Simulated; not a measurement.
# The gap of AlGaP2 (zincblende [001] superlattice) (P-4m2): a ladder of methods and an error budget, part 2 of 2

The study climbs from cheap functionals to G0W0 on AlGaP2 (zincblende [001] superlattice) (P-4m2) and then asks what each convergence step is worth.

Density functionals, hybrids, G0W0, plane waves, PAW. Known limits of the many-body steps: not at the basis limit; no spin-orbit coupling; coarse k mesh.

So far. Step 4 (HSE06): The gap stands +0.79 eV against LDA. Step 5 (G0W0, 4×4×2 mesh, 119 empty bands, screening to 48 eV): The gap on the mesh goes from 1.36 eV to 1.80 eV, a correction of +0.44 eV. Between the two edge states, bare exchange in place of the xc potential would open the gap by 5.79 eV, and correlation takes back 5.34 eV.

The structure was built from a prototype and need not be the compound's stable phase.

### Step 6. G0W0, 4×4×2 mesh, 473 empty bands, screening to 120 eV

Level of this step: G0W0 on LDA, plane waves, PAW.

Bands and screening cutoff are moved together, since each hides the error of the other.

Input file input.yaml:

```yaml
crystal:
  lattice:
    - [3.830688335, 0.0, 0.0]
    - [0.0, 3.8306877183, 0.0]
    - [0.0, 0.0, 10.8117219548]
  atoms:
    - { symbol: Ga, position: [0.0, 0.0, 0.063424215] }
    - { symbol: P, position: [0.5, 0.0, 0.1874828193] }
    - { symbol: Ga, position: [0.5, 0.5, 0.3115414395] }
    - { symbol: P, position: [0.0, 0.5, 0.4360864885] }
    - { symbol: Al, position: [0.0, 0.0, 0.5615949064] }
    - { symbol: P, position: [0.5, 0.0, 0.6874827662] }
    - { symbol: Al, position: [0.5, 0.5, 0.813370676] }
    - { symbol: P, position: [0.0, 0.5, 0.9388790931] }
kpoints:
  mp_grid: { grid: [4, 4, 2] }
hamiltonian:
  xc: lda
scf:
  occupations: { method: fixed }
gw:
  n_empty_bands: 473
  ecut_chi: 120.0
  qp_bands: [v2, c2]
  qp_kpoints: band_edges
  screening: { model: contour_deformation }
```

The run is started by

```bash
$ dft run input.yaml --threads 3 --pin off --max-ram 92160MiB --backend cuda --events-out ev --progress --plain --runs-dir out --devices 1 --max-vram 13GiB  # rebuilt from the run's record
```

Numbers of over 12 decimals in the logs are rounded to 6 here.

Output:

```text
GPUs: using 1 of 1 available (devices: 1).
[...]
GPU FFT provider: cuFFT
GPU libraries: cuBLAS 13.8.2, cuFFT 12.4.0, cuSOLVER 12.3.4
Crystal: 8 atoms, lattice volume = 158.653 Å³
Basis set: ecut = 420 eV, 3061 PW (Γ)
Bands: 34, of which v1, the nominal top of the filled ones, is band 26 counted from 1 (25 counted from 0)
Symmetry: 8 space group operations
[...]
k-points: 12 of 32
[...]
GPU buffer pool allocated for 54675 grid points (all kernels)
[...]
SCF iter   1: F=—  HF=-11347.438099 eV  |F-HF|=—  |Δ(HF+E_count)|=         —  Δρ=5.28e-3  dr2=4.80e-2  ethr=1.77e-3  ⟨swp⟩=6.1  Hψ=1669  notcnv=0  defer=63
[...]
SCF iter   7: F=-11347.425092 eV  HF=-11347.425092 eV  |F-HF|=9.67e-9  |Δ(HF+E_count)|=   7.52e-8  Δρ=5.63e-6  dr2=6.23e-8  ethr=1.92e-10  ⟨swp⟩=11.8  Hψ=2214  notcnv=0
SCF 1 converged in 7 iterations: F = -11347.425092 eV  dr2 = 6.23e-8
[...]
G₀W₀ screening: q 1/12
[... further progress lines ...]
SCF converged after 7 iterations
Free energy (F): -11347.425092 eV
[...]
Internal energy: -11347.425092 eV  (E = F + TS)
E sigma→0 (E₀):  -11347.425092 eV
Fermi energy:    6.134402 eV
[...]
--- Band table (eV; the first three rows and the last of 12) ---
  k-point 0: bands = [... 22 lower, 4.5791, 6.1280, 6.1344, 6.1344, 7.5133, 8.0054, 8.2549, 8.5619, ... 4 higher]
  k-point 1: bands = [... 22 lower, 5.3908, 5.3908, 5.6838, 5.6838, 7.6060, 7.9235, 8.5226, 8.5894, ... 4 higher]
  k-point 2: bands = [... 22 lower, 4.8235, 4.8398, 4.9378, 5.9174, 8.2333, 9.0199, 9.1470, 9.8506, ... 4 higher]
  k-point 11: bands = [... 22 lower, 3.1491, 3.1774, 3.2399, 3.2948, 8.3523, 8.6394, 8.7292, 9.0211, ... 4 higher]
[...]
0    25      6.1344   -16.7455     1.3442   -14.9746  0.7632     5.7059     5.7077  root
     0    26      6.1344   -16.7455     1.3442   -14.9746  0.7632     5.7059     5.7077  root
     0    27      7.5133    -6.0205    -3.8699   -10.1603  0.7890     7.7841     7.7833  root
     0    28      8.0054    -7.2964    -4.0192   -11.7180  0.7841     8.4095     8.4078  root
     1    25      5.6838   -16.5803     1.4497   -14.7081  0.7614     5.2594     5.2614  root
     1    26      5.6838   -16.5803     1.4497   -14.7081  0.7614     5.2594     5.2614  root
     1    27      7.6060    -6.3093    -3.9051   -10.5382  0.7861     7.9310     7.9299  root
     1    28      7.9235    -6.9200    -3.9104   -11.1555  0.7882     8.2496     8.2485  root
     2    25      4.9378   -15.8533     1.5061   -13.9323  0.7584     4.5207     4.5228  root
     2    26      5.9174   -16.7192     1.4282   -14.8582  0.7617     5.4827     5.4847  root
     2    27      8.2333    -6.6154    -4.0524   -11.0191  0.7845     8.5859     8.5845  root
     2    28      9.0199    -8.8424    -4.2326   -13.5712  0.7743     9.5192     9.5161  root
     3    25      5.5980   -16.3549     1.3644   -14.5715  0.7621     5.1771     5.1790  root
     3    26      5.6546   -16.7321     1.4975   -14.8070  0.7610     5.2250     5.2271  root
     3    27      8.3883    -7.9516    -4.1413   -12.5673  0.7807     8.8652     8.8626  root
     3    28      8.5431    -7.6993    -4.1294   -12.2545  0.7818     8.9710     8.9688  root
     4    25      5.1581   -16.2597     1.5555   -14.2539  0.7582     4.7053     4.7078  root
     4    26      5.1670   -16.2834     1.5516   -14.2843  0.7583     4.7171     4.7195  root
     4    27      8.1968    -8.7508    -4.0672   -13.3263  0.7811     8.7080     8.7052  root
     4    28      8.2319    -8.7211    -4.0607   -13.2896  0.7811     8.7424     8.7397  root
     6    25      5.0686   -16.1796     1.5831   -14.1452  0.7575     4.6148     4.6173  root
     6    26      5.0783   -16.2093     1.5849   -14.1749  0.7576     4.6263     4.6288  root
     6    27      8.4599    -7.0418    -3.9876   -11.4263  0.7842     8.8584     8.8567  root
     6    28      9.4225    -7.0021    -4.3170   -11.7492  0.7754     9.8552     9.8527  root
[...]
10    25      3.6549   -15.8704     2.1470   -13.2129  0.7417     3.1395     3.1444  root
    10    26      3.6549   -15.8704     2.1470   -13.2129  0.7417     3.1395     3.1444  root
    10    27      7.4951    -6.0834    -3.7594   -10.0977  0.7908     7.7507     7.7500  root
    10    28      7.5430    -6.2133    -3.7627   -10.2296  0.7912     7.7972     7.7966  root
    11    25      3.2399   -15.2510     2.1877   -12.5819  0.7367     2.7539     2.7587  root
    11    26      3.2948   -15.1486     2.2147   -12.4032  0.7360     2.7584     2.7642  root
    11    27      8.3523    -6.0596    -3.9570   -10.2911  0.7821     8.6276     8.6267  root
    11    28      8.6394    -6.2537    -4.0276   -10.5601  0.7809     8.9191     8.9181  root
```

Elapsed: 28 s, on 1 × NVIDIA H100 80GB HBM3 (shared by 6 runs) with 3 threads of AMD EPYC 7R13 (Zen 3), shared host; peak memory 1.9 GiB; 44 s of CPU time.

Numbers from this step:

```yaml
bands_summed: 499
rpa_eps_infinity_on_this_mesh_eigenvalues: 9.963, 11.90, 11.90
plane_waves_in_the_screening_matrix: 479
q_points_in_the_mesh: 32
g0w0_gap_on_the_mesh: 2.042 eV
k_of_the_valence_top: 0, 0, 0
k_of_the_conduction_bottom: -0.5, -0.5, 0
starting_gap_on_the_mesh: 1.361 eV
z_at_the_valence_top: 0.7632
z_at_the_conduction_bottom: 0.7908
least_direct_g0w0_gap_on_the_computed_points: 2.076 eV
```

Against the run with 4×4×2 mesh, 119 empty bands, screening to 48 eV, the gap moves by +0.24 eV.

Limits: finite bands, cutoff and mesh; no spin-orbit coupling; coarse k mesh. v1 is the top filled band, c1 the lowest empty one. Levels before and after the correction, in eV, zero at the valence-band top of each column:

|  | conduction bottom | valence top |
| --- | --- | --- |
| Kohn-Sham | 1.36 | 0.00 |
| G0W0 | 2.04 | 0.00 |

|  | level | occupation | energy (eV) |
| --- | --- | --- | --- |
| Kohn-Sham | Γ v2-v1 | 2 | 0.000 |
| Kohn-Sham | Γ c1 | 0 | 1.379 |
| Kohn-Sham | Γ c2 | 0 | 1.871 |
| Kohn-Sham | (-0.5 -0.5 0) v2-v1 | 2 | -2.480 |
| Kohn-Sham | (-0.5 -0.5 0) c1 | 0 | 1.361 |
| Kohn-Sham | (-0.5 -0.5 0) c2 | 0 | 1.409 |
| G0W0 | Γ v2-v1 | 2 | 0.000 |
| G0W0 | Γ c1 | 0 | 2.076 |
| G0W0 | Γ c2 | 0 | 2.700 |
| G0W0 | (-0.5 -0.5 0) v2-v1 | 2 | -2.563 |
| G0W0 | (-0.5 -0.5 0) c1 | 0 | 2.042 |
| G0W0 | (-0.5 -0.5 0) c2 | 0 | 2.089 |

The parts of the quasiparticle energy at the two band edges (eV; QP = start + Σx + Σc − Vxc):

| run | edge | start | Σx | Σc | Vxc | Z | QP |
| --- | --- | --- | --- | --- | --- | --- | --- |
| 145 bands | valence top | 6.13 | -16.75 | 1.83 | -14.97 | 0.77 | 6.20 |
| 145 bands | conduction bottom | 7.50 | -6.08 | -3.51 | -10.10 | 0.79 | 8.00 |
| 499 bands | valence top | 6.13 | -16.75 | 1.34 | -14.97 | 0.76 | 5.71 |
| 499 bands | conduction bottom | 7.50 | -6.08 | -3.76 | -10.10 | 0.79 | 7.75 |

### Step 7. The ladder

Times are wall times on 1 × NVIDIA H100 80GB HBM3 (shared by 6 runs) with 3 threads of AMD EPYC 7R13 (Zen 3), shared host, good to a factor of about two. G0W0 rows are gaps on the mesh, lowered by the amount that the mesh misses the start's edges, a rough step that assumes the same correction there.

| level | gap (eV) | least direct gap (eV) | time |
| --- | --- | --- | --- |
| LDA | 1.37 | 1.39 | 7.8 s |
| LDA+SOC | 1.35 | 1.37 | 5.3 s |
| HSE06 | 2.16 | 2.19 | 20 s |
| G0W0@LDA (119 empty bands) | 1.80 | - | 11 s |
| G0W0@LDA (473 empty bands) | 2.04 | - | 28 s |

### Step 8. Adding up the best estimate

| term | eV | running total (eV) |
| --- | --- | --- |
| G0W0 on the mesh, top rung | 2.042 | 2.042 |
| to the limit, by a line in one over the bands through the two top rungs | +0.098 | 2.141 |
| spin-orbit change, from LDA | −0.025 | 2.116 |

### Step 9. Summary of results

- LDA gap: 1.37 eV, indirect (only 20 meV under the direct gap)
- HSE06: 2.16 eV
- G0W0, top rung on the mesh: 2.04 eV
- best estimate, G0W0@LDA with spin-orbit change: 2.12 eV
- GW settings of the top rung: 4×4×2 mesh, 473 empty bands, screening to 120 eV
- known limits: one-shot GW, static lattice; one k mesh, untested; coarse k mesh

In words: The best estimate for G0W0@LDA is 2.12 eV, indirect (only 20 meV under the direct gap) by LDA+SOC, against 1.35 eV at the start (both with spin-orbit coupling). The limit rests on the two highest rungs, unchecked by another pair. Among the functionals HSE06 comes nearest: +0.02 eV from the estimate without its spin-orbit term (2.14 eV). All runs took 72 s, 54 % of it in G0W0. The 4×4×2 mesh is coarse for this cell (its supercell is 15 Å along the shortest edge). The RPA ε∞ on it, from the LDA start, is 9.96 and 11.90; such meshes misread the long-range screening, most where the gap is narrow.

[Paths, hosts, dates, memory and timing lines, banners, echoed tables and standing remarks are left out of the program output.]

[Logs are printed without paths, hosts, clocks, repeated set-up lines and the standing remarks that a program may print on its own settings, such as how far it seeks lower states.]

[Runs of the session that timed out or met a known fault of the program may be left out.]

[Cells called generated may have been cut or substituted from an entry of the Crystallography Open Database or the Materials Project.]

[Hosts, paths, dates, database ids (printed as entryN), source tags and the programs' standing remarks are cut or masked in the printed files.]
